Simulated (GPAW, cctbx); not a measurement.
## Hg3WCl6: deformation density and structure factors from DFT

Aim: compute the bonding part of the density of Hg3WCl6, find which reflections carry it, and see how it biases an ordinary refinement.

The cell comes from substitution in a known structure type and wasn't matched to any measured phase. All numbers below are calculated.

### 1. Relax the structure

The density hangs on the geometry, so cell and atoms are relaxed first, with the symmetry held. The cutoff is set higher than for the density because stress converges slowly with plane waves.

Settings: GPAW 26.7.0, PBE, 570 eV, 3×3×2 k-points (along the axes of the calculation cell), Fermi–Dirac width 0.05 eV, BFGS to 0.03 eV/Å.

```text
cell
1.0
     6.129000000    0.000000000    0.000000000
    -3.064500000    5.307869700    0.000000000
     0.000000000    0.000000000    9.134000000
Hg W Cl
3 1 6
Direct
0.666666667 0.333333333 0.500000000
0.333333333 0.666666667 0.500000000
0.000000000 0.000000000 0.500000000
0.000000000 0.000000000 0.000000000
0.317600000 0.317600000 0.846400000
0.682400000 0.000000000 0.846400000
0.000000000 0.682400000 0.846400000
0.682400000 0.682400000 0.153600000
0.000000000 0.317600000 0.153600000
0.317600000 0.000000000 0.153600000
```

```console
$ OMP_NUM_THREADS=1 mpirun -n 4 gpaw python run.py > gpaw.log
```

```text
BFGS:    0      -30.653916        1.322704
BFGS:    1      -30.799238        1.053855
BFGS:    2      -30.996482        0.267351
BFGS:    3      -31.009605        0.107546
...
BFGS:   13      -31.074668        0.146113
BFGS:   14      -31.080955        0.083735
BFGS:   15      -31.083364        0.021665
cell  6.3862 6.3862 9.2377  90.00 90.00 120.00
volume 326.277 A^3, largest force 0.018 eV/A, largest stress 0.04 GPa
```

After 15 steps the volume has changed by +9.8 % and the energy by -0.429 eV; the largest stress left is 0.04 GPa. It took 8.8 min on 4 cores of Arm Neoverse V1 (shared host), peak memory 1.6 GiB.

Relaxed structure: P-31m (no. 162), a = 6.3862 Å, b = 6.3862 Å, c = 9.2377 Å, α = 90.00°, β = 90.00°, γ = 120.00°.

```
atom  mult.       x       y       z
 Hg1      2     2/3     1/3     1/2
 Hg2      1       0       0     1/2
  W1      1       0       0       0
 Cl1      6  0.2947  0.2947  0.8542
```

### 2. Density and charge transfer

X-rays see the whole electron density, so the PAW density is rebuilt with its core regions. Subtracting spherical free atoms from the same code cancels the cores and leaves the deformation density Δρ, the part due to bonding.

Settings: PBE, 450 eV, 4×4×2 k-points (along the axes of the calculation cell), Fermi–Dirac width 0.05 eV; primitive cell of 10 atoms.

```console
$ OMP_NUM_THREADS=1 mpirun -n 4 gpaw python run.py > gpaw.log
```

```text
|iter:   1|       0s |  -33.120860 | -0.13 |       |
|iter:   2|       2s |  -32.266054 | -1.37 | -1.35 |
|iter:   3|       4s |  -31.111333 | -1.79 | -1.45 |
...
|iter:  13|      23s |  -30.961435c| -6.52 | -4.24c|
|iter:  14|      25s |  -30.961468c| -7.37 | -4.60c|
|iter:  15|      26s |  -30.961479c| -7.59c| -5.15c|
```

```text
grid (64, 64, 96)  electrons 416.000  moved by bonding 1.425 e
deformation density beyond 0.5 A of the nuclei: max 0.173, min -0.173 e/A^3
atom        x       y       z   Voronoi charge  moment
Hg1    0.6667  0.3333  0.5000      0.056       0.00
Hg2    0.3333  0.6667  0.5000      0.056       0.00
Hg3    0.0000  0.0000  0.5000      0.072       0.00
W 4    0.0000  0.0000  0.0000      0.541       0.00
Cl5    0.2947  0.2947  0.8542     -0.121       0.00
Cl6    0.7053  0.0000  0.8542     -0.121       0.00
Cl7    0.0000  0.7053  0.8542     -0.121       0.00
Cl8    0.7053  0.7053  0.1458     -0.121       0.00
Cl9    0.0000  0.2947  0.1458     -0.121       0.00
Cl10   0.2947  0.0000  0.1458     -0.121       0.00
mean inner potential of superposed free atoms 10.881 V
total magnetic moment 0.000 muB
```

Deformation density in a plane through the shortest contact of the W atom at the origin, in 0.01 e/Å³ (clipped at ±99); x from -1.6 to 3.9 Å, y from 2.4 down to -2.4 Å:

```text
  0   0   2   3   .   .   3   2   0   0   0   0   0   0   0   0
  0   0   1  -1   .   .   0   1   0   0   0   0   0   0   0   0
 -1   0   2   8  12  11   7   2   0  -1   0   0   0   0   0   0
  0   0   1   6  13  11   4   0   0   0   0   1   1   0   0   0
  3   2  -5  -9  -3  -4  -9  -3   3   3   2   3   2   0   0   0
 10   9  -6 -10   .  -1 -11  -1  11   6  -2   .   0  -1  -1   0
 12  14   0   3   .   .   0   3  17   5   .   .  -6  -3  -2  -1
 10   9  -6 -10   .  -1 -11  -1  11   6  -2   .   0  -2  -1   0
  4   2  -5  -9  -2  -5  -9  -3   3   3   2   3   1   0   0   0
  0   0   1   6  13  11   4   0   0   0   0   0   0   0   0   0
 -1   0   3   9  12  11   6   1   0  -1   0   0   0   0   0   0
  0   0   2  -1   .   .   1   1   0   0   0   0   0   0   0   0
  0   1   3   3   .   .   3   1   0   0   0   0   0   0   0   0
```

Atoms in or within 0.15 Å of the plane: W (0.0, 0.0), Cl (2.3, 0.0), Cl (0.0, 2.3), Cl (0.0, -2.3) Å. Dots mark points within about 0.45 Å of a nucleus; large values next to them are atomic features.

Cl gains most (-0.12 e) and W loses most (+0.54 e), in averages over each element's sites; Cl is the most electronegative element, but the order of the others doesn't follow electronegativity. Such charges fall far short of formal ones, since overlapping free atoms already put density on their neighbours. Along the shortest contact from the W atom at the map's origin, W–Cl at 2.31 Å, Δρ is +0.12 e/Å³ at the midpoint and highest, +0.17, 1.38 Å from W (points within 0.5 Å of a nucleus left out): the build-up leans to one atom, as in a polar bond or on the flank of an anion. At the midpoints of other shortest contacts it is 0.00 (Cl–Cl, 3.26 Å) e/Å³. Point values carry grid noise of about 0.01 e/Å³. The run needed 15 iterations, 37 s.

### 3. Structure factors

The Fourier components of Δρ, added to those of the free atoms, give the static X-ray structure factors; the Mott–Bethe relation turns them into the Fourier components V of the potential that fast electrons feel.

```text
static structure factors of the conventional cell: F in electrons, V (Mott-Bethe) in volts
   h  k  l      d  |F| table  |F| free   |F| DFT   change   |V| free  |V| DFT  change %
   0  0  1  9.2377   103.553   103.574   103.391   -0.183     0.372    0.591     59.1
   1  0  0  5.5306    84.292    84.262    84.222   -0.040     2.098    2.115      0.8
   1  0  1  4.7452    77.605    77.576    77.469   -0.106     1.786    1.820      1.9
   0  0  2  4.6188   272.414   272.311   272.027   -0.284     4.598    4.684      1.9
   1  0  2  3.5451    63.617    63.589    63.315   -0.275     1.148    1.196      4.2
   1  1  0  3.1931   243.148   243.058   242.594   -0.464     3.339    3.406      2.0
   0  0  3  3.0792   221.357   221.407   222.009    0.603     5.168    5.088     -1.6
   1  1 -1  3.0179   119.120   119.103   119.080   -0.023     1.242    1.245      0.2
   1  1  1  3.0179   220.940   220.998   221.452    0.453     5.143    5.085     -1.1
   2  0  0  2.7653    46.447    46.382    45.915   -0.467     0.438    0.488     11.5
   1  0  3  2.6904    53.286    53.223    52.909   -0.313     0.691    0.722      4.6
   2  0  1  2.6492    52.897    52.830    52.523   -0.306     0.674    0.704      4.5
   1  1 -2  2.6266   336.877   336.874   336.938    0.064     6.789    6.782     -0.1
   1  1  2  2.6266   220.357   220.212   219.696   -0.515     2.469    2.519      2.0
```

The largest X-ray change is +0.60 e on 003, 0.3 % of |F|. For electrons V goes as (Z − F)/g², so a change of F counts against Z − F, which is small at low angle and wherever the atoms' terms cancel: |V| of 001 moves by +59.1 % (0.37 to 0.59 V) against -0.2 % in |F|. The last three rows still change by up to 0.52 e; the table stops while the angles are still low. The tabulated Hartree–Fock atoms differ from the free DFT atoms by up to 0.15 e, so the choice of reference atom matters too.

### 4. Which functional?

The same geometry is run with other functionals, to see whether the bonding signal is larger than the spread between approximations. Free atoms are LDA for LDA and PBE otherwise; meta-GGAs and hybrids keep PBE cores. Any other changed setting is in the row's label.

| run | ΔF 003 (e) | ΔF 200 (e) | ΔF 110 (e) | q(Cl) (e) | moved (e) | time |
| --- | --- | --- | --- | --- | --- | --- |
| PBE | +0.603 | -0.467 | -0.464 | -0.121 | 1.425 | 37 s |
| LDA | +0.451 | -0.441 | -0.442 | -0.114 | 1.325 | 33 s |
| r2SCAN | +0.657 | -0.489 | -0.424 | -0.132 | 1.598 | 75 s |

At the base's settings ΔF(003) spans +0.451 to +0.657 e, a spread of 34 % of the PBE value; over the three listed reflections the spread is at most 34 %, so the sign holds and the size hangs on the functional. Times are from shared hosts.

### 5. What a spherical-atom refinement makes of it

Routine crystallography fits spherical atoms. To see the bias, intensities are simulated from tabulated atoms plus the DFT change ΔF, so that bonding alone can misfit (21226 reflections of the full sphere, merged to the counts below, to 0.4 Å, 1 % proportional noise plus counting noise, assumed isotropic U as listed, Δρ smeared by the mean U) and refined with cctbx over different ranges.

```csv
range,data,R1,GooF,U Hg1 (true 0.0029),U Hg2 (true 0.0029),U W1 (true 0.003),U Cl1 (true 0.0052),largest shift (Å),"Δρ max, min (e/Å³)"
all data,1926,0.0041,0.96,0.0029,0.0029,0.0030,0.0052,0.0003,"0.67, -0.46"
"low resolution, d > 0.84",230,0.0029,1.05,0.0029,0.0029,0.0030,0.0052,0.0007,"0.16, -0.21"
"high order, d < 0.75",1609,0.0045,0.95,0.0029,0.0029,0.0030,0.0052,0.0003,"0.57, -0.47"
"occupancies free, d > 0.7",385,0.0029,1.00,0.0029,0.0029,0.0030,0.0053,0.0005,"0.22, -0.25"
```

With all data GooF is 0.96, so at this noise the bonding hardly shows; the top residual peak lies 1.98 Å from W and 1.99 Å from Cl. No U is off by more than 3 s.u. at low resolution. With Hg1 held at 1 and the scale free, the other occupancies refine to Hg2 1.000(0.001), W1 0.999(0.001) and Cl1 1.002(0.002), within three s.u. of full.

### 6. Answer

Bonding moves 1.43 e in the primitive cell of Hg3WCl6 and changes the structure factors of the conventional cell in the table above by at most 0.60 e (003, 0.3 %), and among reflections above 2 % of the strongest by up to 1.0 % (200). The shortest bond, W–Cl, has Δρ = +0.12 e/Å³ at its midpoint, on a slope that rises towards one atom. At the base's settings ΔF(003) spans +0.451 to +0.657 e, a spread of 34 % of the PBE value; over the three listed reflections the spread is at most 34 %, so the sign holds and the size hangs on the functional. With all data GooF is 0.96, so at this noise the bonding hardly shows. Limits: static density, frozen cores, no spin–orbit coupling.

[Outputs are excerpts: Python notices, other lines and further rows are left out; steps that failed or that the build refused (PBEsol, TPSS) are not shown.]

[Logs are printed without paths, hosts, clocks, repeated set-up lines and the standing remarks that a program may print on its own settings, such as how far it seeks lower states.]
